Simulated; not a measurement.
# Simulated STM of Pd(111)-(√3×√3)R30°-P, fcc site, part 4 of 4

Aim: Tersoff-Hamann images and vacuum spectra of Pd(111)-(√3×√3)R30°-P, fcc site.

Plane-wave DFT, PBE-D3(BJ), built-in PAW (the session's first sound run).

So far, work function, upper face (eV): step 2 (relaxation, PBE D3(BJ)) 5.00; step 3 (band densities for the images, PBE D3(BJ)) 5.01; step 4 (another functional: hamiltonian.xc = "r2scan") 5.15; step 5 (another functional: hamiltonian.xc = "rpbe") 4.93.

## (7) The same run with other settings

Level of this step: plane-wave DFT, PBE-D3(BJ), built-in PAW; Tersoff-Hamann images.

Another changed input: it repeats the earlier run that gave the images with scf.convergence.dr2_threshold from 1e-09 to 1e-11 and scf.lower_state_search to off; its output block differs too.

The input, input.yaml:

```yaml
crystal:
  lattice:
    - [4.7642575497, 0.0, 0.0]
    - [2.3821287749, 4.1259680682, 0.0]
    - [0.0, 0.0, 25.6797505889]
  atoms:
    - { symbol: Pd, position: [1.7e-09, 0.0, 0.3310000995] }
    - { symbol: Pd, position: [0.3333333333, 0.3333333317, 0.3310000995] }
    - { symbol: Pd, position: [0.666666665, 0.6666666683, 0.3310000995] }
    - { symbol: Pd, position: [0.0, 0.6666666667, 0.4184578238] }
    - { symbol: Pd, position: [0.3333333333, 0.0, 0.4184578238] }
    - { symbol: Pd, position: [0.6666666667, 0.3333333333, 0.4184578238] }
    - { symbol: Pd, position: [0.0001650398, 0.3331682936, 0.5065553049] }
    - { symbol: Pd, position: [0.3333333333, 0.6668317064, 0.5065553049] }
    - { symbol: Pd, position: [0.6665016269, 0.0, 0.5065553049] }
    - { symbol: Pd, position: [-0.0053907679, 0.0, 0.5966835035] }
    - { symbol: Pd, position: [0.3333333333, 0.3387241012, 0.5966835035] }
    - { symbol: Pd, position: [0.6720574345, 0.6612758988, 0.5966835035] }
    - { symbol: P, position: [0.3333333333, 1.0, 0.6559827485] }
kpoints:
  mp_grid: { grid: [18, 18, 1] }
hamiltonian:
  xc: pbe
  dispersion: d3bj
scf:
  occupations: { method: fermi_dirac, width: 0.05 }
  convergence: { dr2_threshold: 1.0e-11 }
  n_extra_bands: 26
  lower_state_search: "off"
efield:
  axis: 3
  dipole_correction: true
  ramp_position: 0.97
  ramp_width: 0.06
output:
  band_densities: [{ e_range: [-1.0, 0] }, { e_range: [0, 1.0] }]
  write_potential: true
  write_density: true
  volumetric_format: npy
```

Launch:

```
> dft run input.yaml --threads 4 --pin off --max-ram 12288MiB --backend cpu --events-out ev --progress --plain --runs-dir out
```

Numbers of over 12 decimals in the logs are rounded to 6 here.

Output:

```text
[...]
Crystal: 13 atoms, lattice volume = 504.791 Å³
Basis set: ecut = 420 eV, 9811 PW (Γ)
Bands: 137, of which v1, the nominal top of the filled ones, is band 111 counted from 1 (110 counted from 0)
Symmetry: 6 space group operations
[...]
k-points: 37 of 324 (time reversal used)
[...]
SCF iter   1: F=—  HF=-84434.853927 eV  |F-HF|=—  |Δ(HF+E_count)|=         —  Δρ=1.05e-2  dr2=5.06e0  ethr=1.77e-3  p=0.032 e·Å  D=1.15e-2 V/Å  ΔV_dip=-0.30 eV  dr2_dipole=9.29e-1  V_vac-E_F(+/−)=4.70/4.99 eV  ⟨swp⟩=8.5  Hψ=23826  notcnv=0  defer=319
[...]
SCF iter  18: F=-84434.715044 eV  HF=-84434.715044 eV  |F-HF|=4.37e-11  |Δ(HF+E_count)|=  3.20e-10  Δρ=1.17e-8  dr2=2.63e-12  ethr=1.00e-12  p=0.025 e·Å  D=8.87e-3 V/Å  ΔV_dip=-0.23 eV  dr2_dipole=2.18e-13  V_vac-E_F(+/−)=5.01/5.24 eV  ⟨swp⟩=2.0  Hψ=8838  notcnv=0
SCF 1 converged in 18 iterations: F = -84434.715044 eV  dr2 = 2.63e-12
[...]
SCF converged after 18 iterations
Free energy (F): -84434.715044 eV
[...]
Internal energy: -84434.537117 eV  (E = F + TS)
E sigma→0 (E₀):  -84434.626081 eV
Entropy (-TS):   -0.177927 eV (-13.687 meV/atom)
Fermi energy:    4.094419 eV
Dipole field:    D = 0.008873 V/Å  (p = 0.024753 e·Å, saw-weighted, corrected)
Work function:   Φ+ = 5.0107 eV   Φ− = 5.2385 eV
[...]
--- Band table (eV; the first three rows and the last of 37) ---
  k-point 0: bands = [... 107 lower, 3.7497, 3.8631, 3.8701, 3.9613, 3.9613, 4.5220, 5.2362, 5.2362, ... 22 higher]
  k-point 1: bands = [... 107 lower, 3.7658, 3.8825, 3.9044, 3.9196, 3.9639, 4.5642, 5.2095, 5.2409, ... 22 higher]
  k-point 2: bands = [... 107 lower, 3.7752, 3.8281, 3.9615, 3.9707, 4.0309, 4.6283, 5.2504, 5.2616, ... 22 higher]
  k-point 36: bands = [... 107 lower, 3.6627, 3.6893, 3.7095, 3.7161, 3.7161, 4.0260, 4.0260, 4.0420, ... 22 higher]
--- Band densities, each state counted as filled ---
  window                                       electrons  max residual (eV)  cut levels
  e_range: [-1, 0]                             24.043210             3.8e-7           0
  e_range: [0, 1]                               7.197531             4.7e-4           0
```

The job ended after 100 s (4 threads of Intel Xeon Platinum 8259CL at 2.50GHz (Skylake/Cascade Lake), shared host; peak memory 3.4 GiB).

This step gave:

| Property | Result |
| --- | --- |
| energy at zero smearing | -84434.6261 eV |
| work function, upper face | 5.011 eV |
| work function, lower face | 5.239 eV |
| dipole along the normal | 0.02475 e·Å |
| decay constant at -1 V | 1.328 Å⁻¹ |
| decay constant at +1 V | 1.203 Å⁻¹ |
| step between the vacuum levels | -0.2279 eV |

Tip height over the top atom over a1 and a2. Constant current at the density 1.385e-05 e/Å^3, sample bias -1 V.

Values in Å, 16 rows by 16 columns:
```
3.39 3.52 3.63 3.72 3.78 3.81 3.82 3.81 3.76 3.69 3.60 3.48 3.35 3.24 3.21 3.27
3.30 3.43 3.55 3.65 3.72 3.77 3.79 3.79 3.76 3.70 3.62 3.51 3.39 3.27 3.19 3.21
3.21 3.32 3.44 3.56 3.64 3.70 3.74 3.75 3.73 3.68 3.62 3.52 3.40 3.28 3.18 3.15
3.13 3.21 3.33 3.44 3.53 3.61 3.65 3.68 3.67 3.64 3.58 3.50 3.40 3.29 3.18 3.12
3.09 3.13 3.21 3.31 3.41 3.49 3.55 3.58 3.59 3.57 3.53 3.46 3.38 3.28 3.18 3.11
3.10 3.10 3.14 3.21 3.28 3.36 3.42 3.46 3.48 3.48 3.45 3.40 3.33 3.26 3.18 3.13
3.15 3.15 3.16 3.17 3.21 3.25 3.30 3.33 3.36 3.37 3.35 3.32 3.28 3.23 3.19 3.17
3.24 3.25 3.25 3.24 3.22 3.22 3.22 3.23 3.24 3.25 3.25 3.24 3.22 3.22 3.22 3.23
3.33 3.36 3.37 3.35 3.32 3.28 3.23 3.19 3.17 3.15 3.15 3.16 3.17 3.21 3.25 3.30
3.42 3.46 3.48 3.48 3.45 3.40 3.33 3.26 3.18 3.13 3.10 3.10 3.14 3.21 3.28 3.36
3.49 3.55 3.58 3.59 3.57 3.53 3.46 3.38 3.28 3.18 3.11 3.09 3.13 3.21 3.31 3.41
3.53 3.61 3.65 3.68 3.67 3.64 3.58 3.50 3.40 3.29 3.18 3.12 3.13 3.21 3.33 3.44
3.56 3.64 3.70 3.74 3.75 3.73 3.68 3.62 3.52 3.40 3.28 3.18 3.15 3.21 3.32 3.44
3.55 3.65 3.72 3.77 3.79 3.79 3.76 3.70 3.62 3.51 3.39 3.27 3.19 3.21 3.30 3.43
3.52 3.63 3.72 3.78 3.81 3.82 3.81 3.76 3.69 3.60 3.48 3.35 3.24 3.21 3.27 3.39
3.47 3.59 3.69 3.76 3.81 3.83 3.83 3.80 3.74 3.66 3.55 3.42 3.30 3.22 3.24 3.34
```
Columns: a1 from 0 to 0.938; rows upwards: a2 from 0 to 0.938.

Tip height over the top atom over a1 and a2. Constant current at the density 2.571e-05 e/Å^3, sample bias +1 V.

Values in Å, 16 rows by 16 columns:
```
3.44 3.53 3.60 3.67 3.72 3.74 3.75 3.74 3.70 3.65 3.58 3.50 3.41 3.35 3.33 3.36
3.38 3.46 3.55 3.62 3.67 3.71 3.73 3.72 3.70 3.66 3.60 3.52 3.43 3.36 3.31 3.32
3.32 3.39 3.47 3.55 3.61 3.66 3.68 3.69 3.68 3.64 3.59 3.52 3.44 3.36 3.30 3.28
3.27 3.32 3.39 3.47 3.53 3.59 3.62 3.64 3.63 3.61 3.57 3.51 3.44 3.37 3.30 3.26
3.24 3.26 3.32 3.38 3.45 3.50 3.54 3.57 3.57 3.56 3.53 3.49 3.43 3.36 3.30 3.25
3.24 3.25 3.28 3.32 3.37 3.42 3.46 3.48 3.50 3.50 3.48 3.44 3.40 3.35 3.30 3.27
3.28 3.28 3.29 3.30 3.32 3.35 3.38 3.40 3.41 3.42 3.41 3.39 3.37 3.34 3.31 3.29
3.34 3.34 3.34 3.34 3.33 3.33 3.33 3.33 3.34 3.34 3.34 3.34 3.33 3.33 3.33 3.33
3.40 3.41 3.42 3.41 3.39 3.37 3.34 3.31 3.29 3.28 3.28 3.29 3.30 3.32 3.35 3.38
3.46 3.48 3.50 3.50 3.48 3.44 3.40 3.35 3.30 3.27 3.24 3.25 3.28 3.32 3.37 3.42
3.50 3.54 3.57 3.57 3.56 3.53 3.49 3.43 3.36 3.30 3.25 3.24 3.26 3.32 3.38 3.45
3.53 3.59 3.62 3.64 3.63 3.61 3.57 3.51 3.44 3.37 3.30 3.26 3.27 3.32 3.39 3.47
3.55 3.61 3.66 3.68 3.69 3.68 3.64 3.59 3.52 3.44 3.36 3.30 3.28 3.32 3.39 3.47
3.55 3.62 3.67 3.71 3.73 3.72 3.70 3.66 3.60 3.52 3.43 3.36 3.31 3.32 3.38 3.46
3.53 3.60 3.67 3.72 3.74 3.75 3.74 3.70 3.65 3.58 3.50 3.41 3.35 3.33 3.36 3.44
3.49 3.57 3.65 3.70 3.74 3.76 3.75 3.73 3.69 3.62 3.55 3.46 3.38 3.33 3.35 3.40
```
Columns: a1 from 0 to 0.938; rows upwards: a2 from 0 to 0.938.

```
                                    quantity  this run  earlier run  difference
              work function, upper face (eV)     5.011        5.011     -3.1e-5
              work function, lower face (eV)     5.239        5.238      2.4e-5
               dipole along the normal (e·Å)   0.02475      0.02475      6.0e-6
                decay constant at -1 V (Å⁻¹)     1.328        1.328      1.5e-6
corrugation at -1 V, setpoint from 3.5 Å (Å)    0.7459       0.7459      6.3e-7
                decay constant at +1 V (Å⁻¹)     1.203        1.203      3.4e-6
corrugation at +1 V, setpoint from 3.5 Å (Å)    0.5198       0.5198     -7.1e-6
```

Nothing in the table moves by 0.01 in its unit (for the dipole 0.5 % and 5e-5 e·Å). The run took 18 SCF cycles against 15.

## (8) What came out

```json
{
 "work function": "5.01 eV",
 "filled states, sample bias -0.3 V, setpoint the mean density at 3.5 Å": "corrugation 0.72 Å, highest over P",
 "filled states, sample bias -1 V, setpoint the mean density at 3.5 Å": "corrugation 0.75 Å, highest over P",
 "filled states, sample bias -2 V, setpoint the mean density at 3.5 Å": "corrugation 0.74 Å, highest over P",
 "empty states, sample bias +0.3 V, setpoint the mean density at 3.5 Å": "corrugation 0.44 Å, highest over P",
 "empty states, sample bias +1 V, setpoint the mean density at 3.5 Å": "corrugation 0.52 Å, highest over P",
 "empty states, sample bias +2 V, setpoint the mean density at 3.5 Å": "corrugation 0.56 Å, highest over P"
}
```

In words: The bright spots lie over P in the filled states and over P in the empty states, with corrugations from 0.44 to 0.75 Å. Between 3 and 5 Å the density falls as exp(−2κz) with κ from 1.07 to 1.37 Å⁻¹, so the current drops by a factor of 8.4 to 15 per ångström. The Tersoff-Hamann model takes an s-wave tip and leaves out forces between tip and sample. The in-plane cell was held at the value typed in, not relaxed. Spin-orbit coupling is left out, which matters for the bands of elements this heavy.

[Logs are printed without paths, hosts, clocks, repeated set-up lines and the standing remarks that a program may print on its own settings, such as how far it seeks lower states.]

[Hosts, paths, dates, database ids (printed as entryN), source tags and the programs' standing remarks are cut or masked in the printed files.]
